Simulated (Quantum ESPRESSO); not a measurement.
## InP: band edges, effective masses and transport

Wanted: the gap, valleys, effective masses and constant-relaxation-time transport of InP.

Method: DFT PBEsol, scalar-relativistic, plane waves, GBRV ultrasoft pseudopotentials, in Quantum ESPRESSO 7.5.

Report form: the programs' logs are mostly left out.

**1. Set-up**

The structure is cubic, space group F-43m (No. 216). Conventional cell: a = 5.869 Å, b = 5.869 Å, c = 5.869 Å, α = 90.00°, β = 90.00°, γ = 90.00°. Nearest to In lie 4 P at 2.54 Å. Nearest to P lie 4 In at 2.54 Å. Farther neighbours are not listed.

**2. A first look on a coarse mesh**

A cheap first run: it tells metal from semiconductor and sets the mesh and the occupations of what follows.

Contents of probe.in:

```
&CONTROL
  calculation = 'scf'
  prefix      = 'x'
  outdir      = './tmp'
  pseudo_dir  = './pseudo'
  tprnfor     = .true.
  tstress     = .true.
  verbosity   = 'high'
/
&SYSTEM
  ibrav       = 0
  nat         = 2
  ntyp        = 2
  ecutwfc     = 40.0
  ecutrho     = 240.0
  occupations = 'smearing'
  smearing    = 'gaussian'
  degauss     = 0.01
/
&ELECTRONS
  conv_thr         = 1.0d-07
  mixing_beta      = 0.7
  electron_maxstep = 100
/
ATOMIC_SPECIES
 In    114.8180  In.upf
 P      30.9738  P.upf
CELL_PARAMETERS angstrom
     0.000000000    2.934500000    2.934500000
     2.934500000    0.000000000    2.934500000
     2.934500000    2.934500000    0.000000000
ATOMIC_POSITIONS crystal
 In     0.000000000   0.000000000   0.000000000
 P      0.250000000   0.250000000   0.250000000
K_POINTS automatic
 6 6 6 0 0 0
```

Run with:

```bash
$ OMP_NUM_THREADS=1 mpirun -n 4 pw.x -nk 4 -in probe.in > probe.out
```

Elapsed: 3.1 s, on 4 MPI ranks of Intel Xeon Platinum 8488C (Sapphire Rapids), shared host; peak memory 0.08 GiB.

This step gave:

```
free energy                  : -2023.0658 eV
energy per atom              : -1011.5329 eV
volume per atom              : 25.27 Å³
pressure                     : -0.1920 GPa
gap on the ground-state mesh : 0.5665 eV
```

The cell starts near rest (-0.2 GPa), and the mesh shows a gap of 0.57 eV.

**3. Relaxing the structure**

Gaps and masses hang on the geometry, which is therefore relaxed at this level first.

Contents of relax.in:

```
&CONTROL
  calculation   = 'vc-relax'
  prefix        = 'x'
  outdir        = './tmp'
  pseudo_dir    = './pseudo'
  tprnfor       = .true.
  tstress       = .true.
  forc_conv_thr = 2.0d-05
  etot_conv_thr = 1.0d-07
  nstep         = 40
/
&SYSTEM
  ibrav       = 0
  nat         = 2
  ntyp        = 2
  ecutwfc     = 40.0
  ecutrho     = 240.0
  occupations = 'fixed'
  nbnd        = 11
/
&ELECTRONS
  conv_thr         = 1.0d-11
  mixing_beta      = 0.7
  electron_maxstep = 100
/
&IONS
/
&CELL
  press_conv_thr = 0.1
/
ATOMIC_SPECIES
 In    114.8180  In.upf
 P      30.9738  P.upf
CELL_PARAMETERS angstrom
     0.000000000    2.934500000    2.934500000
     2.934500000    0.000000000    2.934500000
     2.934500000    2.934500000    0.000000000
ATOMIC_POSITIONS crystal
 In     0.000000000   0.000000000   0.000000000
 P      0.250000000   0.250000000   0.250000000
K_POINTS automatic
 10 10 10 0 0 0
```

Run with:

```bash
$ OMP_NUM_THREADS=1 mpirun -n 4 pw.x -nk 4 -in relax.in > relax.out
```

It took 18 s on 4 MPI ranks; peak memory 0.08 GiB.

The steps of the relaxation:

```
step  energy less that of the first step (eV)  largest force (eV/Å)  volume (Å³)
   1                                   0.0000                0.0000        50.54
   2                                  -0.0002                0.0000        50.45
   3                                  -0.0003                0.0000        50.32
   4                                  -0.0003                0.0000        50.28
   5                                  -0.0003                0.0000        50.28
   6                                   0.0006                0.0000        50.28
```

```
conventional cell, symmetrised  before  after  change
                         a (Å)   5.869  5.859  -0.2 %
                         b (Å)   5.869  5.859  -0.2 %
                         c (Å)   5.869  5.859  -0.2 %
              volume (Å³/atom)   25.27  25.14  -0.5 %
```

Final coordinates:

```xyz
2
Lattice="0.0000 2.9295 2.9295 2.9295 0.0000 2.9295 2.9295 2.9295 0.0000" Properties=species:S:1:pos:R:3 pbc="T T T"
In    0.0000    0.0000    0.0000
P     1.4647    1.4647    1.4647
```

Numbers from this step:

```
free energy                  : -2023.0790 eV
energy per atom              : -1011.5395 eV
volume per atom              : 25.14 Å³
pressure                     : 0.01200 GPa
gap on the ground-state mesh : 0.5972 eV
```

The cell shrank by 0.5 % in volume.

**4. Ground state**

The self-consistent density of the unstrained cell, on which its band runs build.

Contents of scf.in:

```
&CONTROL
  calculation = 'scf'
  prefix      = 'x'
  outdir      = './tmp'
  pseudo_dir  = './pseudo'
  tprnfor     = .true.
  tstress     = .true.
/
&SYSTEM
  ibrav       = 0
  nat         = 2
  ntyp        = 2
  ecutwfc     = 40.0
  ecutrho     = 240.0
  occupations = 'fixed'
  nbnd        = 11
/
&ELECTRONS
  conv_thr         = 1.0d-12
  mixing_beta      = 0.7
  electron_maxstep = 100
/
ATOMIC_SPECIES
 In    114.8180  In.upf
 P      30.9738  P.upf
CELL_PARAMETERS angstrom
     0.000000000    2.929453545    2.929453545
     2.929453545    0.000000000    2.929453545
     2.929453545    2.929453545    0.000000000
ATOMIC_POSITIONS crystal
 In     0.000000000   0.000000000   0.000000000
 P      0.250000000   0.250000000   0.250000000
K_POINTS automatic
 10 10 10 0 0 0
```

Run with:

```bash
$ OMP_NUM_THREADS=1 mpirun -n 4 pw.x -nk 4 -in scf.in > scf.out
```

It took 5.5 s on 4 MPI ranks; peak memory 0.08 GiB.

At this level the gap is 0.60 eV on the k-mesh of the self-consistent run, which can miss the band edges.

**5. Bands over the whole zone**

A mesh of 18×18×18 points at fixed density shows where the extrema lie and feeds the interpolation.

Contents of nscf.in:

```
&CONTROL
  verbosity = 'high'
  calculation = 'nscf'
  prefix      = 'x'
  outdir      = './tmp'
  pseudo_dir  = './pseudo'
/
&SYSTEM
  nbnd = 17
  ibrav       = 0
  nat         = 2
  ntyp        = 2
  ecutwfc     = 40.0
  ecutrho     = 240.0
  occupations = 'fixed'
/
&ELECTRONS
  diago_full_acc = .true.
  diago_thr_init = 1.0d-9
  conv_thr         = 1.0d-12
  mixing_beta      = 0.7
  electron_maxstep = 100
/
ATOMIC_SPECIES
 In    114.8180  In.upf
 P      30.9738  P.upf
CELL_PARAMETERS angstrom
     0.000000000    2.929453545    2.929453545
     2.929453545    0.000000000    2.929453545
     2.929453545    2.929453545    0.000000000
ATOMIC_POSITIONS crystal
 In     0.000000000   0.000000000   0.000000000
 P      0.250000000   0.250000000   0.250000000
K_POINTS automatic
 18 18 18 0 0 0
```

Run with:

```bash
$ OMP_NUM_THREADS=1 mpirun -n 4 pw.x -nk 4 -in nscf.in > nscf.out
```

The job ended after 14 s (4 MPI ranks; peak memory 0.08 GiB).

Numbers from this step:

```yaml
gap_on_the_band_mesh: 0.5971 eV
```

**6. Bands along a path**

The levels are followed along a path through the zone.

A path through the symmetry points, for the eye.

bands.in, as its differences from nscf.in of step 5:

```diff
@@ -2,3 +2,3 @@
   verbosity = 'high'
-  calculation = 'nscf'
+  calculation = 'bands'
   prefix      = 'x'
@@ -33,3 +33,12 @@
  P      0.250000000   0.250000000   0.250000000
-K_POINTS automatic
- 18 18 18 0 0 0
+K_POINTS crystal
+ 50
+   0.000000000  0.000000000  0.000000000 1
+  -0.062500000 -0.062500000  0.000000000 1
+  -0.125000000 -0.125000000  0.000000000 1
+  -0.187500000 -0.187500000  0.000000000 1
+  -0.250000000 -0.250000000  0.000000000 1
+  -0.312500000 -0.312500000  0.000000000 1
+  -0.375000000 -0.375000000  0.000000000 1
+  -0.437500000 -0.437500000  0.000000000 1
+      [... 42 more points cut here ...]
```

Run with:

```bash
$ OMP_NUM_THREADS=1 mpirun -n 4 pw.x -nk 4 -in bands.in > bands.out
```

It took 4.9 s on 4 MPI ranks; peak memory 0.08 GiB.

Electronic bands along the path, in eV, zero at the Fermi or highest occupied level of the dense run; v1 is the highest filled band, c1 the lowest empty one:

```
    point     v3     v2     v1    c1    c2    c3    c4
        Γ   0.00   0.00   0.00  0.60  4.00  4.00  4.00
  halfway  -3.38  -1.44  -1.44  2.37  3.04  6.30  6.30
        X  -5.83  -2.37  -2.37  1.63  2.17  9.06  9.50
  halfway  -5.79  -2.80  -2.27  1.92  2.78  8.27  8.62
        U  -5.68  -3.37  -1.98  2.25  4.31  7.41  7.43
jump to K  -5.68  -3.37  -1.98  2.25  4.31  7.41  7.43
  halfway  -3.85  -2.06  -0.58  2.76  4.58  4.92  5.10
        Γ   0.00   0.00   0.00  0.60  4.00  4.00  4.00
  halfway  -3.49  -0.57  -0.57  1.69  4.71  4.71  5.21
        L  -5.81  -0.99  -0.99  1.39  4.73  4.73  6.94
  halfway  -5.62  -2.75  -1.67  3.09  4.07  5.80  7.12
        W  -5.68  -3.01  -2.98  4.20  4.32  5.46  6.07
  halfway  -5.76  -2.71  -2.70  2.57  3.02  7.56  7.62
        X  -5.83  -2.37  -2.37  1.63  2.17  9.06  9.50
```

On this path the gap is direct, 0.60 eV, with the valence top at Γ and the conduction bottom at Γ.

**7. Effective masses**

Central differences along 13 directions give the curvature at each extremum. Two step lengths are used, which the caption names.

bands.in, as its differences from that of step 6:

```diff
@@ -34,11 +34,11 @@
 K_POINTS crystal
- 50
+ 159
    0.000000000  0.000000000  0.000000000 1
-  -0.062500000 -0.062500000  0.000000000 1
-  -0.125000000 -0.125000000  0.000000000 1
-  -0.187500000 -0.187500000  0.000000000 1
-  -0.250000000 -0.250000000  0.000000000 1
-  -0.312500000 -0.312500000  0.000000000 1
-  -0.375000000 -0.375000000  0.000000000 1
-  -0.437500000 -0.437500000  0.000000000 1
-      [... 42 more points cut here ...]
+   0.000000000  0.003729896  0.003729896 1
+   0.003729896  0.000000000  0.003729896 1
+   0.003729896  0.003729896  0.000000000 1
+   0.002637435  0.002637435  0.005274870 1
+  -0.002637435  0.002637435  0.000000000 1
+   0.002637435  0.005274870  0.002637435 1
+  -0.002637435  0.000000000  0.002637435 1
+      [... 151 more points cut here ...]
```

Wall time 11 s (4 MPI ranks); peak memory 0.08 GiB.

This step gave:

- gap: 0.5971 eV
- least direct gap at the extrema: 0.5971 eV

Principal masses from central differences at 0.008 and 0.03 1/Å; none where several bands meet, where no mass tensor could be fitted or where the gap at the point is too small for a parabola; 0.04 and 0.08 1/Å away from Γ, extrapolated to zero step, since the plane-wave count jumps with k. Band extrema:

```
      band  point  k1  k2    k3  valleys in the zone  degeneracy  E - E_VBM (eV)  direct gap there (eV)  m1 (m_e)  m2 (m_e)  m3 (m_e)  DOS mass of one valley (m_e)  conductivity mass (m_e)  non-parabolicity (1/eV)
conduction      Γ   0   0     0                    1           1          0.5971                 0.5971    0.0476    0.0476    0.0476                        0.0476                   0.0476                      1.7
conduction      L   0   0  -0.5                    4           1           1.391                  2.385     0.136     0.136      2.15                         0.342                    0.198                        -
   valence      Γ   0   0     0                    1           3               0                 0.5971         -         -         -                             -                        -                        -
```

Cartesian directions of the cell. Directional masses, by row:

```
      band  point  branch from the edge  offset from the edge (eV)  m along 100 (m_e)  m along 010 (m_e)  m along 001 (m_e)  m along 110 (m_e)  m along 101 (m_e)  m along 011 (m_e)  m along 111 (m_e)
conduction      Γ                     1                          0             0.0476             0.0476             0.0476             0.0476             0.0476             0.0476             0.0476
conduction      L                     1                          0              0.198              0.198              0.198              0.362              0.136              0.136              0.152
   valence      Γ                     1                          0              0.422              0.422              0.422               2.53               2.53               2.53              0.951
   valence      Γ                     2                          0              0.422              0.422              0.422              0.422              0.422              0.422              0.951
   valence      Γ                     3                          0             0.0474             0.0474             0.0474             0.0434             0.0434             0.0434             0.0422
```

Band alignment, in eV, zero at the valence-band maximum:

```
              energy (eV)
conduction Γ         0.60
conduction L         1.39
   valence Γ         0.00
   valence Γ         0.00
   valence Γ         0.00
```

The refined gap is 0.597 eV, within a few meV of the value on the ground-state mesh. The valence top is threefold here, which spin–orbit coupling would split.

(Continued in part 2 of 2.)

[Launcher and loader lines and one remark on files are left out of these logs.]

[Logs are printed without paths, hosts, clocks, repeated set-up lines and the standing remarks that a program may print on its own settings, such as how far it seeks lower states.]

[Hosts, paths, dates, database ids (printed as entryN), source tags and the programs' standing remarks are cut or masked in the printed files.]
